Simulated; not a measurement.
# Settings and their price: generalised stacking fault on (110) of a LiCl-LiBr solid solution (56 atoms)

The cell holds 56 atoms: 28 Li, 10 Br and 18 Cl. Cell: a = 7.448 Å, b = 5.266 Å, c = 26.333 Å, α = 90.0°, β = 85.9°, γ = 90.0°. It derives from LiCl and LiBr. Rock-salt LiCl lattice (a = 5.2663 Å, the value set for the mixture), cell with z along [110], 2 x 1 x 7 periods; the third cell vector is tilted by 0.500 of 1/2[1-10] and lengthened by 0.2 Å, so the cell holds one fault; displaced by a Gaussian of 0.01 Å; 10 of 28 Cl sites given to Br at random (lattice constant by Vegard's rule between LiCl and LiBr).

Geometry: as built.

Reference run: Kohn-Sham DFT, PBE, PAW (set soft_2), plane waves, cutoff 420 eV, k-mesh 2×3×1, gaussian smearing of 0.025 eV.

| Property | Result |
| --- | --- |
| r.m.s. force component | 0.5037 eV/Å |
| pressure | 1.414 GPa |
| gap (highest filled to lowest empty level) | 5.327 eV |
| SCF cycles | 7 |
| time | 17 s on 4 threads of AMD EPYC 9R45, shared host |

Variants, in no order:
A. Γ point alone
B. support functions medium
C. rPW86 exchange with PBE correlation+rVV10

**Question.** Rank the variants by how far their forces lie from the reference's, least first.

B, C, A.

| variant | Δ force, r.m.s. (meV/Å) | share of r.m.s. force (%) |
| --- | --- | --- |
| B. support functions medium | 0.132 | 0.0261 |
| C. rPW86 exchange with PBE correlation+rVV10 | 9.81 | 1.95 |
| A. Γ point alone | 35.4 | 7.03 |

The cell is under 6 Å thick along one periodic direction, so every atom has periodic images of itself close by, which move with it and show among its neighbours and in g(r).

[Hosts, paths, dates, database ids (printed as entryN), source tags and the programs' standing remarks are cut or masked in the printed files.]
